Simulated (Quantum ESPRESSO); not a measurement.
# FePt (Tetraferroplatinum): parallel and opposed starts

Does FePt (Tetraferroplatinum) prefer parallel or opposed moments?

Calculated with Quantum ESPRESSO 7.5; PBEsol; plane waves with GBRV 1.5 PBEsol potentials, no spin-orbit coupling.

**1. Set-up**

It takes space group P4/mmm (No. 123, tetragonal). The conventional cell has a = 2.724 Å, b = 2.724 Å, c = 3.720 Å, α = 90.00°, β = 90.00°, γ = 90.00°. Nearest to Fe lie 8 Pt at 2.68 Å and 4 Fe at 2.72 Å. Pt has 8 Fe at 2.68 Å and 4 Pt at 2.72 Å nearest. Farther neighbours are not listed.

Coordinates:

```cif
data_structure
_symmetry_space_group_name_H-M 'P4/mmm'
_symmetry_Int_Tables_number 123
_cell_length_a 2.7235
_cell_length_b 2.7235
_cell_length_c 3.7200
_cell_angle_alpha 90.000
_cell_angle_beta 90.000
_cell_angle_gamma 90.000
_cell_volume 27.59
loop_
_atom_site_label
_atom_site_type_symbol
_atom_site_symmetry_multiplicity
_atom_site_Wyckoff_symbol
_atom_site_fract_x
_atom_site_fract_y
_atom_site_fract_z
_atom_site_occupancy
Fe1 Fe 1 a 0.00000 0.00000 0.00000 1
Pt1 Pt 1 d 0.50000 0.50000 0.50000 1
```

The cell comes from the Crystallography Open Database.

**2. Start 1: ferro +**

The signs are those of the starting moments on the seeded atoms, the atoms that are given a moment.

The input, pw.in:

```
&CONTROL
  calculation = 'scf'
  prefix = 'pwscf'
  outdir = './tmp'
  pseudo_dir = './pseudo'
  disk_io = 'nowf'
/
&SYSTEM
  ibrav = 0
  celldm(1) = 8
  nat = 2
  ntyp = 2
  ecutwfc = 40
  ecutrho = 280
  nbnd = 24
  occupations = 'smearing'
  smearing = 'fd'
  degauss = 0.00734986
  nspin = 2
  starting_magnetization(1) = 0.175
  starting_magnetization(2) = 0
/
&ELECTRONS
  conv_thr = 4d-09
  electron_maxstep = 150
  mixing_beta = 0.3
/
ATOMIC_SPECIES
Fe     55.8450 fe_pbesol_v1.5.uspp.F.UPF
Pt    195.0840 pt_pbesol_v1.4.uspp.F.UPF
CELL_PARAMETERS alat
   0.6433336375523    0.0000000000000    0.0000000000000
   0.0000000000000    0.6433336375523    0.0000000000000
   0.0000000000000    0.0000000000000    0.8787226479510
ATOMIC_POSITIONS crystal
Fe      0.0000000000    0.0000000000    0.0000000000
Pt      0.5000000000    0.5000000000    0.5000000000
K_POINTS automatic
12 12 10 0 0 0
```

Run with:

```console
$ OMP_NUM_THREADS=1 mpirun -n 4 pw.x -nk 4 -in pw.in > pw.out
```

The program printed:

```text
Program PWSCF v.7.5 starts

     Message from routine setup:
     using ibrav=0 with symmetry is DISCOURAGED, use correct ibrav instead

     K-points division:     npool     =       4
     Subspace diagonalization in iterative solution of the eigenvalue problem:

     G-vector sticks info
     --------------------
     sticks:   dense  smooth     PW     G-vecs:    dense   smooth      PW
     Sum         593     341    109                14725     6385    1205

     Using Slab Decomposition

     bravais-lattice index     =            0
     lattice parameter (alat)  =       8.0000  a.u.
     unit-cell volume          =     186.2063 (a.u.)^3
     number of atoms/cell      =            2
     number of atomic types    =            2
     number of electrons       =        32.00
     number of Kohn-Sham states=           24
     kinetic-energy cutoff     =      40.0000  Ry
     charge density cutoff     =     280.0000  Ry
     scf convergence threshold =      4.0E-09
     mixing beta               =       0.3000
     number of iterations used =            8  plain     mixing
     Exchange-correlation= SLA  PW   PSX  PSC
                           (   1   4  10   8   0   0   0)

     celldm(1)=   8.000000  celldm(2)=   0.000000  celldm(3)=   0.000000
     celldm(4)=   0.000000  celldm(5)=   0.000000  celldm(6)=   0.000000

     crystal axes: (cart. coord. in units of alat)
               a(1) = (   0.643334   0.000000   0.000000 )
               a(2) = (   0.000000   0.643334   0.000000 )
               a(3) = (   0.000000   0.000000   0.878723 )

     reciprocal axes: (cart. coord. in units 2 pi/alat)
               b(1) = (  1.554403  0.000000  0.000000 )
               b(2) = (  0.000000  1.554403  0.000000 )
               b(3) = (  0.000000  0.000000  1.138016 )

     PseudoPot. # 1 for Fe read from file:
     fe_pbesol_v1.5.uspp.F.UPF
     Pseudo is Ultrasoft + core correction, Zval = 16.0
     Generated by new atomic code, or converted to UPF format
     Using radial grid of  861 points,  6 beta functions with:
                l(1) =   0
                l(2) =   0
                l(3) =   1
                l(4) =   1
                l(5) =   2
                l(6) =   2
     Q(r) pseudized with  8 coefficients,  rinner =    1.000   1.000   1.000
                                                       1.000   1.000

     PseudoPot. # 2 for Pt read from file:
     pt_pbesol_v1.4.uspp.F.UPF
     Pseudo is Ultrasoft + core correction, Zval = 16.0
     Generated by new atomic code, or converted to UPF format
     Using radial grid of  985 points,  6 beta functions with:
                l(1) =   0
                l(2) =   0
                l(3) =   1
                l(4) =   1
                l(5) =   2
                l(6) =   2
     Q(r) pseudized with  8 coefficients,  rinner =    1.300   1.300   1.300
                                                       1.300   1.300

     atomic species   valence    mass     pseudopotential
     Fe               16.00    55.84500     Fe( 1.00)
     Pt               16.00   195.08400     Pt( 1.00)

     Starting magnetic structure
     atomic species   magnetization
     Fe              0.175
     Pt              0.000

     16 Sym. Ops., with inversion, found

   Cartesian axes

     site n.     atom                  positions (alat units)
         1        Fe     tau(   1) = (   0.0000000   0.0000000   0.0000000  )
         2        Pt     tau(   2) = (   0.3216668   0.3216668   0.4393613  )

     number of k points=   168  Fermi-Dirac smearing, width (Ry)=  0.0073

     Number of k-points >= 100: set verbosity='high' to print them.

     Dense  grid:    14725 G-vectors     FFT dimensions: (  27,  27,  40)

     Smooth grid:     6385 G-vectors     FFT dimensions: (  24,  24,  30)

     Check: negative core charge=   -0.000027
     Generating pointlists ...
     new r_m :   0.2609 (alat units)  2.0870 (a.u.) for type    1
     new r_m :   0.2609 (alat units)  2.0870 (a.u.) for type    2

     Initial potential from superposition of free atoms

     starting charge      30.5000, renormalised to      32.0000

     negative rho (up, down):  9.791E-02 9.798E-02
     Starting wfcs are   25 randomized atomic wfcs

     Self-consistent Calculation

     iteration #  1     ecut=    40.00 Ry     beta= 0.30
     Davidson diagonalization with overlap
     ethr =  1.00E-02,  avg # of iterations =  4.3

     negative rho (up, down):  9.069E-02 9.071E-02

     total energy              =    -458.27013588 Ry
     estimated scf accuracy    <       8.22317121 Ry

     total magnetization       =     0.75 Bohr mag/cell
     absolute magnetization    =     0.94 Bohr mag/cell

     iteration #  2     ecut=    40.00 Ry     beta= 0.30
     Davidson diagonalization with overlap
     ethr =  1.00E-02,  avg # of iterations =  2.1

     negative rho (up, down):  9.139E-02 9.138E-02

     total energy              =    -459.71322247 Ry
     estimated scf accuracy    <      14.13869988 Ry

     total magnetization       =     0.78 Bohr mag/cell
     absolute magnetization    =     0.86 Bohr mag/cell

     iteration #  3     ecut=    40.00 Ry     beta= 0.30
     Davidson diagonalization with overlap
     ethr =  1.00E-02,  avg # of iterations =  2.0

     negative rho (up, down):  9.095E-02 9.012E-02

     total energy              =    -460.72653145 Ry
     estimated scf accuracy    <       0.27811466 Ry

     total magnetization       =     2.91 Bohr mag/cell
     absolute magnetization    =     2.95 Bohr mag/cell

     [... further iterations left out ...]

     iteration # 11     ecut=    40.00 Ry     beta= 0.30
     Davidson diagonalization with overlap
     ethr =  1.52E-09,  avg # of iterations =  4.1

     negative rho (up, down):  9.057E-02 8.666E-02

     total energy              =    -460.78254209 Ry
     estimated scf accuracy    <       0.00000672 Ry

     total magnetization       =     3.34 Bohr mag/cell
     absolute magnetization    =     3.50 Bohr mag/cell

     iteration # 12     ecut=    40.00 Ry     beta= 0.30
     Davidson diagonalization with overlap
     ethr =  1.52E-09,  avg # of iterations =  2.1

     negative rho (up, down):  9.058E-02 8.665E-02

     total energy              =    -460.78254289 Ry
     estimated scf accuracy    <       0.00000013 Ry

     total magnetization       =     3.34 Bohr mag/cell
     absolute magnetization    =     3.49 Bohr mag/cell

     iteration # 13     ecut=    40.00 Ry     beta= 0.30
     Davidson diagonalization with overlap
     ethr =  4.15E-10,  avg # of iterations =  1.5

     negative rho (up, down):  9.058E-02 8.665E-02

     total energy              =    -460.78254295 Ry
     estimated scf accuracy    <       0.00000003 Ry

     total magnetization       =     3.34 Bohr mag/cell
     absolute magnetization    =     3.50 Bohr mag/cell

     iteration # 14     ecut=    40.00 Ry     beta= 0.30
     Davidson diagonalization with overlap
     ethr =  9.80E-11,  avg # of iterations =  1.2

     negative rho (up, down):  9.058E-02 8.665E-02

     Magnetic moment per site  (integrated on atomic sphere of radius R)
     atom   1 (R=0.261)  charge= 14.7153  magn=  2.9981
     atom   2 (R=0.261)  charge= 13.7918  magn=  0.3907

     End of self-consistent calculation

     Number of k-points >= 100: set verbosity='high' to print the bands.

     the Fermi energy is    19.8335 ev

!    total energy              =    -460.78254296 Ry
     estimated scf accuracy    <          9.6E-10 Ry
     smearing contrib. (-TS)   =      -0.00351253 Ry
     internal energy E=F+TS    =    -460.77903044 Ry

     The total energy is F=E-TS. E is the sum of the following terms:
     one-electron contribution =    -144.08195755 Ry
     hartree contribution      =      95.20340559 Ry
     xc contribution           =     -85.62706725 Ry
     ewald contribution        =    -326.27341122 Ry

     total magnetization       =     3.34 Bohr mag/cell
     absolute magnetization    =     3.50 Bohr mag/cell

     convergence has been achieved in  14 iterations

=------------------------------------------------------------------------------=
   JOB DONE.
=------------------------------------------------------------------------------=
```

It took 69 s on 4 MPI ranks of Intel Xeon at 2.50GHz (Skylake/Cascade Lake), shared host; peak memory 0.38 GiB; 4.4 min of CPU time.

Spin moment in the atom's sphere by atom:

```
atom  spin moment in the atom's sphere (μB)
 Fe1                                   3.00
 Pt2                                   0.39
```

This step gave:

| Property | Result |
| --- | --- |
| smearing term TS | 0.04779 eV |
| magnetization | 3.338 μB |
| absolute magnetization | 3.496 μB |
| final state | ferromagnetic |

**3. Run 2 (antiferro q=(0,1/2,1/2) +−)**

The cell is doubled to 4 atoms to hold this order. The wavevector q is in fractions of the reciprocal vectors of the crystal's primitive cell, as the cells of these inputs are built from it; moments change sign between cells as cos(2π q·R).

The input, pw.in:

```
&CONTROL
  calculation = 'scf'
  prefix = 'pwscf'
  outdir = './tmp'
  pseudo_dir = './pseudo'
  disk_io = 'nowf'
/
&SYSTEM
  ibrav = 0
  celldm(1) = 8
  nat = 4
  ntyp = 3
  ecutwfc = 40
  ecutrho = 280
  nbnd = 42
  occupations = 'smearing'
  smearing = 'fd'
  degauss = 0.00734986
  nspin = 2
  starting_magnetization(1) = 0.175
  starting_magnetization(2) = -0.175
  starting_magnetization(3) = 0
/
&ELECTRONS
  conv_thr = 8d-09
  electron_maxstep = 150
  mixing_beta = 0.3
/
ATOMIC_SPECIES
Fe1    55.8450 fe_pbesol_v1.5.uspp.F.UPF
Fe2    55.8450 fe_pbesol_v1.5.uspp.F.UPF
Pt    195.0840 pt_pbesol_v1.4.uspp.F.UPF
CELL_PARAMETERS alat
   0.6433336375523    0.0000000000000    0.0000000000000
   0.0000000000000    1.2866672751046    0.0000000000000
   0.0000000000000    0.6433336375523    0.8787226479510
ATOMIC_POSITIONS crystal
Fe1     0.0000000000    0.0000000000    0.0000000000
Fe2     0.0000000000    0.5000000000    0.0000000000
Pt      0.5000000000    0.0000000000    0.5000000000
Pt      0.5000000000    0.5000000000    0.5000000000
K_POINTS automatic
12 9 9 0 0 0
```

The program printed:

```text
[banner, memory and clock lines left out]
Program PWSCF v.7.5 starts

     Message from routine setup:
     using ibrav=0 with symmetry is DISCOURAGED, use correct ibrav instead

     bravais-lattice index     =            0
     lattice parameter (alat)  =       8.0000  a.u.
     unit-cell volume          =     372.4125 (a.u.)^3
     number of atoms/cell      =            4
     number of atomic types    =            3
     number of electrons       =        64.00
     number of Kohn-Sham states=           42
     kinetic-energy cutoff     =      40.0000  Ry
     charge density cutoff     =     280.0000  Ry
     scf convergence threshold =      8.0E-09
     mixing beta               =       0.3000
     number of iterations used =            8  plain     mixing
     Exchange-correlation= SLA  PW   PSX  PSC
                           (   1   4  10   8   0   0   0)

     celldm(1)=   8.000000  celldm(2)=   0.000000  celldm(3)=   0.000000
     celldm(4)=   0.000000  celldm(5)=   0.000000  celldm(6)=   0.000000

     crystal axes: (cart. coord. in units of alat)
               a(1) = (   0.643334   0.000000   0.000000 )
               a(2) = (   0.000000   1.286667   0.000000 )
               a(3) = (   0.000000   0.643334   0.878723 )

     reciprocal axes: (cart. coord. in units 2 pi/alat)
               b(1) = (  1.554403  0.000000  0.000000 )
               b(2) = (  0.000000  0.777202 -0.569008 )
               b(3) = (  0.000000  0.000000  1.138016 )

     PseudoPot. # 1 for Fe read from file:
     fe_pbesol_v1.5.uspp.F.UPF
     Pseudo is Ultrasoft + core correction, Zval = 16.0

     PseudoPot. # 2 for Fe read from file:
     fe_pbesol_v1.5.uspp.F.UPF
     Pseudo is Ultrasoft + core correction, Zval = 16.0

     PseudoPot. # 3 for Pt read from file:
     pt_pbesol_v1.4.uspp.F.UPF
     Pseudo is Ultrasoft + core correction, Zval = 16.0

     atomic species   valence    mass     pseudopotential
     Fe1              16.00    55.84500     Fe( 1.00)
     Fe2              16.00    55.84500     Fe( 1.00)
     Pt               16.00   195.08400     Pt( 1.00)

     Starting magnetic structure
     atomic species   magnetization
     Fe1             0.175
     Fe2            -0.175
     Pt              0.000

      8 Sym. Ops., with inversion, found

   Cartesian axes

     site n.     atom                  positions (alat units)
         1        Fe1    tau(   1) = (   0.0000000   0.0000000   0.0000000  )
         2        Fe2    tau(   2) = (   0.0000000   0.6433336   0.0000000  )
         3        Pt     tau(   3) = (   0.3216668   0.3216668   0.4393613  )
         4        Pt     tau(   4) = (   0.3216668   0.9650005   0.4393613  )

     number of k points=   175  Fermi-Dirac smearing, width (Ry)=  0.0073

     Number of k-points >= 100: set verbosity='high' to print them.

     Dense  grid:    29461 G-vectors     FFT dimensions: (  27,  60,  48)

     Smooth grid:    12749 G-vectors     FFT dimensions: (  24,  45,  36)

     Check: negative core charge=   -0.000028
     Generating pointlists ...
     new r_m :   0.2609 (alat units)  2.0870 (a.u.) for type    1
     new r_m :   0.2609 (alat units)  2.0870 (a.u.) for type    2
     new r_m :   0.2609 (alat units)  2.0870 (a.u.) for type    3

     Initial potential from superposition of free atoms

     starting charge      61.0000, renormalised to      64.0000

     negative rho (up, down):  1.923E-01 1.923E-01
     Starting wfcs are   50 randomized atomic wfcs

     Self-consistent Calculation

     iteration #  1     ecut=    40.00 Ry     beta= 0.30
     Davidson diagonalization with overlap
     ethr =  1.00E-02,  avg # of iterations =  2.2

     negative rho (up, down):  1.782E-01 1.782E-01

     total energy              =    -916.23382664 Ry
     estimated scf accuracy    <      17.07151923 Ry

     total magnetization       =     0.00 Bohr mag/cell
     absolute magnetization    =     1.74 Bohr mag/cell

     iteration #  2     ecut=    40.00 Ry     beta= 0.30
     Davidson diagonalization with overlap
     ethr =  1.00E-02,  avg # of iterations =  3.0

     negative rho (up, down):  1.796E-01 1.796E-01

     total energy              =    -919.51262326 Ry
     estimated scf accuracy    <      29.53110472 Ry

     total magnetization       =     0.00 Bohr mag/cell
     absolute magnetization    =     1.70 Bohr mag/cell

     [... further iterations left out ...]

     iteration # 17     ecut=    40.00 Ry     beta= 0.30
     Davidson diagonalization with overlap
     ethr =  5.14E-11,  avg # of iterations =  1.9

     negative rho (up, down):  1.744E-01 1.744E-01

     total energy              =    -921.53767402 Ry
     estimated scf accuracy    <       0.00000002 Ry

     total magnetization       =    -0.00 Bohr mag/cell
     absolute magnetization    =     6.24 Bohr mag/cell

     iteration # 18     ecut=    40.00 Ry     beta= 0.30
     Davidson diagonalization with overlap
     ethr =  2.79E-11,  avg # of iterations =  1.7

     negative rho (up, down):  1.744E-01 1.744E-01

     Magnetic moment per site  (integrated on atomic sphere of radius R)
     atom   1 (R=0.261)  charge= 14.7125  magn=  2.9713
     atom   2 (R=0.261)  charge= 14.7125  magn= -2.9713
     atom   3 (R=0.261)  charge= 13.7888  magn=  0.0000
     atom   4 (R=0.261)  charge= 13.7888  magn=  0.0000

     End of self-consistent calculation

     Number of k-points >= 100: set verbosity='high' to print the bands.

     the Fermi energy is    19.9549 ev

!    total energy              =    -921.53767403 Ry
     estimated scf accuracy    <          9.7E-10 Ry
     smearing contrib. (-TS)   =      -0.01144803 Ry
     internal energy E=F+TS    =    -921.52622600 Ry

     The total energy is F=E-TS. E is the sum of the following terms:
     one-electron contribution =    -288.04311010 Ry
     hartree contribution      =     190.28346593 Ry
     xc contribution           =    -171.21975939 Ry
     ewald contribution        =    -652.54682244 Ry

     total magnetization       =     0.00 Bohr mag/cell
     absolute magnetization    =     6.24 Bohr mag/cell

     convergence has been achieved in  18 iterations
```

Wall time 5.9 min (4 MPI ranks); peak memory 0.74 GiB; 23 min of CPU time.

Spin moment in the atom's sphere by atom:

```
atom  spin moment in the atom's sphere (μB)
 Fe1                                   2.97
 Fe2                                  -2.97
 Pt3                                   0.00
 Pt4                                   0.00
```

Read from the output:

| Item | Value |
| --- | --- |
| smearing term TS | 0.1558 eV |
| magnetization | 0 μB |
| absolute magnetization | 6.236 μB |
| final state | antiferromagnetic |

(Continued in part 2 of 2.)

[Logs and program files are shortened in this print: banners, set-up blocks, solver, clock and traceback lines can be left out without a mark of their own.]

[Logs are printed without paths, hosts, clocks, repeated set-up lines and the standing remarks that a program may print on its own settings, such as how far it seeks lower states.]

[Hosts, paths, dates, database ids (printed as entryN), source tags and the programs' standing remarks are cut or masked in the printed files.]

[Where a cell is said to come from a database of computed structures, the database is the Materials Project.]
